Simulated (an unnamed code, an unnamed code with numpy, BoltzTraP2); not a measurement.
## Strain and the band edges of SiHgN2 (invented, CuAu-ordered zincblende type)

Aim: how do the band edges of SiHgN2 (invented, CuAu-ordered zincblende type) move and split under small strains? The cell was relaxed beforehand at this level; its volume lies 5.1 % over that of the starting entry.

Main program and level: unnamed code; DFT PBEsol, scalar-relativistic, plane waves, PAW.

Most raw output is cut from this account.

### Step 1. The starting structure

The structure is tetragonal, space group P-4m2 (No. 115). Conventional cell: a = 3.044 Å, b = 3.044 Å, c = 5.216 Å, α = 90.00°, β = 90.00°, γ = 90.00°. Hg has 4 N at 2.28 Å nearest. Nearest to Si lie 4 N at 1.77 Å. N has 2 Si at 1.77 Å and 2 Hg at 2.28 Å nearest. Farther neighbours and most contacts between anions are not listed.

### Step 2. Tighter thresholds

The runs that follow take small differences, which need a base closer to rest than an ordinary relaxation gives.

Contents of input.yaml:

```yaml
crystal:
  lattice:
    - [3.0441637999, 0.0, 0.0]
    - [0.0, 3.0441637999, 0.0]
    - [0.0, 0.0, 5.2163238237]
  atoms:
    - { symbol: Hg, position: [0.0, 0.0, 0.0] }
    - { symbol: Si, position: [0.5, 0.5, 0.5] }
    - { symbol: "N", position: [0.0, 0.5, 0.3261906956] }
    - { symbol: "N", position: [0.5, 0.0, 0.6738093044] }
kpoints:
  mp_grid: { grid: [12, 12, 8] }
hamiltonian:
  xc: pbesol
scf:
  occupations: { method: gaussian, width: 0.01 }
output:
  forces: true
  stress: true
  eigenvalues: true
relax:
  adjacent_minimum: "off"
  f_tol: 0.001
  max_steps: 60
  cell: { stress_tol: 0.01 }
```

The run is started by

```bash
> dft run input.yaml --threads 2 --pin off --max-ram 5120MiB --backend cpu --events-out ev --progress --plain --runs-dir out
```

The job ended after 20 s (2 threads of Intel Xeon 6975P-C (Granite Rapids), shared host; peak memory 0.48 GiB).

Little changed from the start: no atom moved by 0.005 Å and no cell edge by 0.1 %.

This step gave:

- free energy: -15047.2898 eV
- pressure: 4.74e-4 GPa
- energy per atom: -3761.8225 eV
- volume per atom: 12.09 Å³
- VBM k: 0.25, 0.25, -0.5
- CBM k: 0, 0, 0
- gap on the ground-state mesh: 0.2438 eV
- direct gap on the ground-state mesh: 0.3353 eV

### Step 3. Effective masses

Central differences along 13 directions give the curvature at each extremum. Two step lengths are used, which the caption names.

Contents of input.yaml:

```yaml
crystal:
  lattice:
    - [3.0441253591, 0.0, 0.0]
    - [0.0, 3.0441253591, 0.0]
    - [0.0, 0.0, 5.2165287975]
  atoms:
    - { symbol: Hg, position: [0.0, 0.0, 0.0] }
    - { symbol: Si, position: [0.5, 0.5, 0.5] }
    - { symbol: "N", position: [0.0, 0.5, 0.3261904125] }
    - { symbol: "N", position: [0.5, 0.0, 0.6738095875] }
kpoints:
  mp_grid: { grid: [12, 12, 8] }
hamiltonian:
  xc: pbesol
scf:
  occupations: { method: gaussian, width: 0.01 }
  n_extra_bands: 10
output:
  eigenvalues: true
  eigenstates:
    kpoints:
      - [0.0, 0.0, 0.0]
      - [0.003875901, 0.0, 0.0]
      - [0.0, 0.003875901, 0.0]
      - [0.0, 0.0, 0.006641891]
      - [0.002740676, 0.002740676, 0.0]
      - [0.002740676, -0.002740676, 0.0]
      - [0.002740676, 0.0, 0.004696526]
      - [0.002740676, 0.0, -0.004696526]
      [... 151 more points cut here ...]
checkpoint:
  read: start.run
  write: ck
  compress: false
  write_wavefunctions: false
  write_every: 100000
```

Run time: 8.3 s. Hardware: 2 threads; peak memory 0.47 GiB.

Numbers from this step:

```yaml
gap: 0.2414 eV
least_direct_gap_at_the_extrema: 0.3353 eV
```

Principal masses from central differences at 0.008 and 0.03 1/Å; none where several bands meet, where no mass tensor could be fitted or where the gap at the point is too small for a parabola. Band extrema:

| band | point | k1 | k2 | k3 | valleys in the zone | degeneracy | E - E_VBM (eV) | direct gap there (eV) | m1 (m_e) | m2 (m_e) | m3 (m_e) | DOS mass of one valley (m_e) | conductivity mass (m_e) | non-parabolicity (1/eV) |
| --- | --- | --- | --- | --- | --- | --- | --- | --- | --- | --- | --- | --- | --- | --- |
| conduction | Γ | 0 | 0 | 0 | 1 | 1 | 0.2414 | 0.3353 | 0.0695 | 0.0695 | 0.321 | 0.116 | 0.0941 | 2.3 |
| valence | (0.26,0.26,-0.5) | 0.2569 | 0.2569 | -0.5 | 4 | 1 | 0 | 2.521 | 0.632 | 1.49 | 1.9 | 1.21 | 1.08 | - |
| valence | Γ | 0 | 0 | 0 | 1 | 2 | -0.0939 | 0.3353 | - | - | - | - | - | - |

The refined gap is 0.241 eV, within a few meV of the value on the ground-state mesh. Spin–orbit coupling is left out, and with these heavy atoms it can move the edges and change the masses.

### Step 4. Strained cell: uniform, +0.5 %

Uniform scaling of the cell gives the volume potentials and the stiffness against it.

The cell differs from the one that the last finished run ended in (a 3.044 → 3.059 Å, b 3.044 → 3.059 Å, c 5.217 → 5.243 Å).

Contents of input.yaml:

```yaml
crystal:
  lattice:
    - [3.0593459859, 0.0, 0.0]
    - [0.0, 3.0593459859, 0.0]
    - [0.0, 0.0, 5.2426114414]
  atoms:
    - { symbol: Hg, position: [0.0, 0.0, 0.0] }
    - { symbol: Si, position: [0.5, 0.5, 0.5] }
    - { symbol: "N", position: [0.0, 0.5, 0.3261904125] }
    - { symbol: "N", position: [0.5, 0.0, 0.6738095875] }
kpoints:
  mp_grid: { grid: [10, 10, 6] }
hamiltonian:
  xc: pbesol
scf:
  occupations: { method: gaussian, width: 0.01 }
  n_extra_bands: 7
output:
  forces: true
  stress: true
  eigenvalues: true
  eigenstates:
    kpoints:
      - [0.0, 0.0, 0.0]
      - [-0.256924923, -0.256913375, 0.5]
      - [-0.256924923, 0.256913375, 0.5]
  write_potential: true
  volumetric_format: npy
relax:
  adjacent_minimum: "off"
  f_tol: 0.002
  max_steps: 30
```

The job ended after 12 s (2 threads; peak memory 0.43 GiB; 23 s of CPU time).

Hardly anything moved in the relaxation; the energy changed by under 0.2 meV an atom.

From the run's Fermi level; bands 1 to 17 are filled. Levels at the listed points:

| k1 | k2 | k3 | band 15 (eV) | band 16 (eV) | band 17 (eV) | band 18 (eV) | band 19 (eV) | band 20 (eV) |
| --- | --- | --- | --- | --- | --- | --- | --- | --- |
| 0 | 0 | 0 | -2.973 | -0.1616 | -0.1616 | 0.1105 | 4.288 | 5.336 |
| -0.2569 | -0.2569 | 0.5 | -3.145 | -2.31 | -0.0709 | 2.383 | 5.857 | 6.332 |
| -0.2569 | 0.2569 | 0.5 | -3.145 | -2.31 | -0.0709 | 2.383 | 5.857 | 6.332 |

The pressure is -2.69 GPa.

### Step 5. Strained cell: uniform, -0.5 %

The opposite sign, so that central differences cancel the even orders.

The cell differs from the one that the last finished run ended in (a 3.059 → 3.029 Å, b 3.059 → 3.029 Å, c 5.243 → 5.190 Å).

Changes to input.yaml since step 4:

```diff
@@ -2,5 +2,5 @@
   lattice:
-    - [3.0593459859, 0.0, 0.0]
-    - [0.0, 3.0593459859, 0.0]
-    - [0.0, 0.0, 5.2426114414]
+    - [3.0289047323, 0.0, 0.0]
+    - [0.0, 3.0289047323, 0.0]
+    - [0.0, 0.0, 5.1904461535]
   atoms:
```

Run time: 14 s. Hardware: 2 threads; peak memory 0.44 GiB.

No atom moved by 0.005 Å in the relaxation.

From the run's Fermi level; bands 1 to 17 are filled. Levels at the listed points:

| k1 | k2 | k3 | band 15 (eV) | band 16 (eV) | band 17 (eV) | band 18 (eV) | band 19 (eV) | band 20 (eV) |
| --- | --- | --- | --- | --- | --- | --- | --- | --- |
| 0 | 0 | 0 | -3.13 | -0.2262 | -0.2262 | 0.1716 | 4.314 | 5.479 |
| -0.2569 | -0.2569 | 0.5 | -3.29 | -2.418 | -0.1288 | 2.459 | 5.869 | 6.344 |
| -0.2569 | 0.2569 | 0.5 | -3.29 | -2.418 | -0.1288 | 2.459 | 5.869 | 6.344 |

The pressure is 2.89 GPa.

### Step 6. Strained cell: along x, +0.5 %

A stretch along x gives the potentials and stresses for that axis.

The cell differs from the one that the last finished run ended in (a 3.029 → 3.059 Å, b 3.029 → 3.044 Å, c 5.190 → 5.217 Å).

Changes to input.yaml since step 5:

```diff
@@ -2,5 +2,5 @@
   lattice:
-    - [3.0289047323, 0.0, 0.0]
-    - [0.0, 3.0289047323, 0.0]
-    - [0.0, 0.0, 5.1904461535]
+    - [3.0593459859, 0.0, 0.0]
+    - [0.0, 3.0441253591, 0.0]
+    - [0.0, 0.0, 5.2165287975]
   atoms:
```

It took 20 s on 2 threads; peak memory 0.5 GiB.

No atom moved by 0.005 Å in the relaxation.

From the run's Fermi level; bands 1 to 17 are filled. Levels at the listed points:

| k1 | k2 | k3 | band 15 (eV) | band 16 (eV) | band 17 (eV) | band 18 (eV) | band 19 (eV) | band 20 (eV) |
| --- | --- | --- | --- | --- | --- | --- | --- | --- |
| 0 | 0 | 0 | -3.028 | -0.2025 | -0.1688 | 0.1295 | 4.293 | 5.37 |
| -0.2569 | -0.2569 | 0.5 | -3.196 | -2.342 | -0.0911 | 2.422 | 5.851 | 6.327 |
| -0.2569 | 0.2569 | 0.5 | -3.196 | -2.342 | -0.0911 | 2.422 | 5.851 | 6.327 |

### Step 7. Strained cell: along x, -0.5 %

The cell differs from the one that the last finished run ended in (a 3.059 → 3.029 Å).

Changes to input.yaml since step 6:

```diff
@@ -2,3 +2,3 @@
   lattice:
-    - [3.0593459859, 0.0, 0.0]
+    - [3.0289047323, 0.0, 0.0]
     - [0.0, 3.0441253591, 0.0]
```

Run time: 22 s. Hardware: 2 threads; peak memory 0.49 GiB; 42 s of CPU time.

Hardly anything moved in the relaxation; the energy changed by under 0.2 meV an atom.

From the run's Fermi level; bands 1 to 17 are filled. Levels at the listed points:

| k1 | k2 | k3 | band 15 (eV) | band 16 (eV) | band 17 (eV) | band 18 (eV) | band 19 (eV) | band 20 (eV) |
| --- | --- | --- | --- | --- | --- | --- | --- | --- |
| 0 | 0 | 0 | -3.076 | -0.2209 | -0.187 | 0.1501 | 4.301 | 5.45 |
| -0.2569 | -0.2569 | 0.5 | -3.239 | -2.389 | -0.1113 | 2.418 | 5.869 | 6.352 |
| -0.2569 | 0.2569 | 0.5 | -3.239 | -2.389 | -0.1113 | 2.418 | 5.869 | 6.352 |

### Step 8. Strained cell: along z, +0.5 %

A stretch along z gives the potentials and stresses for that axis.

The cell differs from the one that the last finished run ended in (a 3.029 → 3.044 Å, c 5.217 → 5.243 Å).

Changes to input.yaml since step 7:

```diff
@@ -2,5 +2,5 @@
   lattice:
-    - [3.0289047323, 0.0, 0.0]
+    - [3.0441253591, 0.0, 0.0]
     - [0.0, 3.0441253591, 0.0]
-    - [0.0, 0.0, 5.2165287975]
+    - [0.0, 0.0, 5.2426114414]
   atoms:
```

Elapsed: 11 s, on 2 threads; peak memory 0.44 GiB.

From the run's Fermi level; bands 1 to 17 are filled. Levels at the listed points:

| k1 | k2 | k3 | band 15 (eV) | band 16 (eV) | band 17 (eV) | band 18 (eV) | band 19 (eV) | band 20 (eV) |
| --- | --- | --- | --- | --- | --- | --- | --- | --- |
| 0 | 0 | 0 | -3.021 | -0.1795 | -0.1795 | 0.131 | 4.296 | 5.417 |
| -0.2569 | -0.2569 | 0.5 | -3.188 | -2.357 | -0.091 | 2.379 | 5.876 | 6.358 |
| -0.2569 | 0.2569 | 0.5 | -3.188 | -2.357 | -0.091 | 2.379 | 5.876 | 6.358 |

### Step 9. Strained cell: along z, -0.5 %

The cell differs from the one that the last finished run ended in (c 5.243 → 5.190 Å).

Changes to input.yaml since step 8:

```diff
@@ -4,3 +4,3 @@
     - [0.0, 3.0441253591, 0.0]
-    - [0.0, 0.0, 5.2426114414]
+    - [0.0, 0.0, 5.1904461535]
   atoms:
```

Wall time 8.7 s (2 threads); peak memory 0.43 GiB; 17 s of CPU time.

From the run's Fermi level; bands 1 to 17 are filled. Levels at the listed points:

| k1 | k2 | k3 | band 15 (eV) | band 16 (eV) | band 17 (eV) | band 18 (eV) | band 19 (eV) | band 20 (eV) |
| --- | --- | --- | --- | --- | --- | --- | --- | --- |
| 0 | 0 | 0 | -3.081 | -0.2075 | -0.2075 | 0.151 | 4.306 | 5.399 |
| -0.2569 | -0.2569 | 0.5 | -3.245 | -2.372 | -0.1088 | 2.463 | 5.851 | 6.322 |
| -0.2569 | 0.2569 | 0.5 | -3.245 | -2.372 | -0.1088 | 2.463 | 5.851 | 6.322 |

### Step 10. Deformation potentials

Levels of different cells share no zero. Differences between bands need none; single edges are taken against the potential at the nuclei and a deep semicore band.

This step: DFT PBEsol, scalar-relativistic, plane waves, PAW (unnamed code with numpy post-processing).

This step gave:

- modulus for uniform scaling (Voigt): 185.9 GPa
- conduction volume potential: -6.302 eV, from the deepest semicore band
- valence volume potential: -2.334 eV, from the deepest semicore band
- longitudinal constants: 350.3, 350.3, 298.7 GPa, along x, y and z of the run's Cartesian frame, ions relaxed
- effective acoustic potentials: 6.04, 2.23 eV, electrons and holes, as the scattering model takes them: the volume part, with a shear part where a uniaxial potential or b and d were obtained; below cubic symmetry the r.m.s. over the strain directions that were run, each counted once
- bulk modulus: 185.2 GPa
- volume deformation potential of the gap: -3.968 eV, dE_gap/dlnV
- pressure coefficient of the gap: 21.5 meV/GPa

Central differences at +-0.005; hydro per unit volume strain; mean over a degenerate set; potential at the nuclei: smooth potential under a Gaussian of 0.2 Å, mean over atoms; neither reference gives absolute potentials. Deformation, by row:

| strain | band | point | kx (Å⁻¹) | ky (Å⁻¹) | kz (Å⁻¹) | dE/d(strain), from the electrostatic potential at the nuclei (eV) | the same from the deepest semicore band (eV) | lowest branch less the mean (eV) | highest branch less the mean (eV) |
| --- | --- | --- | --- | --- | --- | --- | --- | --- | --- |
| hydro | conduction | Γ | 0 | 0 | 0 | -4.068 | -6.302 | - | - |
| hydro | valence | (0.26,0.26,-0.5) | -0.53 | -0.53 | -0.602 | -0.1 | -2.334 | - | - |
| xx | conduction | Γ | 0 | 0 | 0 | -3.489 | -7.036 | - | - |
| xx | valence | (0.26,0.26,-0.5) | -0.53 | -0.53 | -0.602 | 0.583 | -2.965 | - | - |
| zz | conduction | Γ | 0 | 0 | 0 | -5.235 | -4.834 | - | - |
| zz | valence | (0.26,0.26,-0.5) | -0.53 | -0.53 | -0.602 | -1.464 | -1.064 | - | - |

One per cent more volume, by uniform scaling, moves the gap of 0.24 eV by -40 meV.

### Step 11. Results

```json
{
 "modulus for uniform scaling (Voigt)": "185.9 GPa",
 "conduction volume potential": "-6.302 eV, from the deepest semicore band",
 "valence volume potential": "-2.334 eV, from the deepest semicore band",
 "longitudinal constants": "350.3, 350.3, 298.7 GPa, along x, y and z of the run's Cartesian frame, ions relaxed",
 "effective acoustic potentials": "6.04, 2.23 eV, electrons and holes, as the scattering model takes them: the volume part, with a shear part where a uniaxial potential or b and d were obtained; below cubic symmetry the r.m.s. over the strain directions that were run, each counted once",
 "bulk modulus": "185.2 GPa",
 "volume deformation potential of the gap": "-3.968 eV, dE_gap/dlnV",
 "pressure coefficient of the gap": "21.5 meV/GPa"
}
```

What this shows: The gap changes by -3.97 eV per unit of uniform volume strain, and by 22 meV per GPa of hydrostatic pressure. Uniform shrinking of the cell opens the gap. Differences between bands need no reference. Shifts of a single edge depend on the reference, and neither one used here is absolute. Spin–orbit coupling is left out, which can shift and split bands of the heavier elements. The structure was built on a prototype and is not known to exist; its stability against other structures was not tested. Heavy hole masses rest on level differences of a few meV, which the changing plane-wave count disturbs at this cutoff; they can be off by a quarter.

[Launcher and loader lines and one remark on files are left out of these logs.]

[Logs are printed without paths, hosts, clocks, repeated set-up lines and the standing remarks that a program may print on its own settings, such as how far it seeks lower states.]

[Hosts, paths, dates, database ids (printed as entryN), source tags and the programs' standing remarks are cut or masked in the printed files.]
